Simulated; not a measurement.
## 1T-MgBr2 under Ga2Se2, AB: gap against applied field, fitted and tested on a withheld row

System: 1T-MgBr2 under Ga2Se2, AB, 2 Br, 1 Mg, 2 Se and 2 Ga in the cell. Cell as run: a = 3.787, b = 3.787, c = 29.103 Å, angles 90.0, 90.0, 120.0°, 7 atoms. From the study “Stack of 1T-MgBr2 under Ga2Se2, shifted by a third of the diagonal in a perpendicular field”.

Method: plane-wave DFT, PBE-D3(BJ), built-in PAW; response to a field along the normal, atoms held. Semilocal functionals give gaps that are too small, and excitons are not included. Spin-orbit coupling is left out.

The smaller of the gaps on the path and on the k-mesh, counted as 0 under 0.03 eV.

Results; the value marked ? is withheld:

| applied field (V/Å) | gap (eV) |
| --- | --- |
| -0.05 | ? |
| 0 | 1.9092 |
| 0.05 | 1.9085 |
| 0.1 | 1.9074 |
| 0.2 | 1.9036 |
| 0.3 | 1.8971 |

**Question.** Fit the rows given and predict the gap at applied field = -0.05 V/Å.

**Law.** A field shifts band edges to first order where they sit on different layers and to second order through mixing, so the gap is fitted as a parabola in the field. In symbols, E_g = c0 + c1 F + c2 F², with gap in eV.

**Fit.** Least squares on 5 rows gives c0 = 1.90912, c1 = -0.004839 and c2 = -0.116951.

| applied field (V/Å) | computed | fit | computed − fit |
| --- | --- | --- | --- |
| 0 | 1.9092 | 1.90912 | 0.00008 |
| 0.05 | 1.9085 | 1.90859 | -0.00009 |
| 0.1 | 1.9074 | 1.90747 | -0.00007 |
| 0.2 | 1.9036 | 1.90347 | 0.00013 |
| 0.3 | 1.8971 | 1.89714 | -0.00004 |

The linear term is -0.00484 eV per V/Å and the quadratic one -0.117 eV per (V/Å)².

**Prediction.** At applied field = -0.05 V/Å the law predicts 1.90907 eV. The computed value is 1.9094 eV, 0.00033 above the prediction (under 0.1 % of it). The row lies beyond the fitted rows, so this is an extrapolation. The miss is 3.9 times the rms residual of the fit, 0.00008.

Measured cost of this study's runs, whether or not they are used above (PBE-D3(BJ), MgGa2Se2Br2, 7 atoms, k-mesh 12×12×1, cutoff 420 eV), all on 4 threads of Arm Neoverse V1, shared host:

| run | runs | wall time |
| --- | --- | --- |
| SCF, bands and DOS | 2 | 40 to 47 s each |
| SCF and bands | 4 | 28 to 32 s each |

[Hosts, paths, dates, database ids (printed as entryN), source tags and the programs' standing remarks are cut or masked in the printed files.]

[Maps of the electrostatic potential energy from the program leave out the sawtooth potential of an applied field or a dipole correction, so their vacuum need not be flat; planar profiles and work functions include it.]
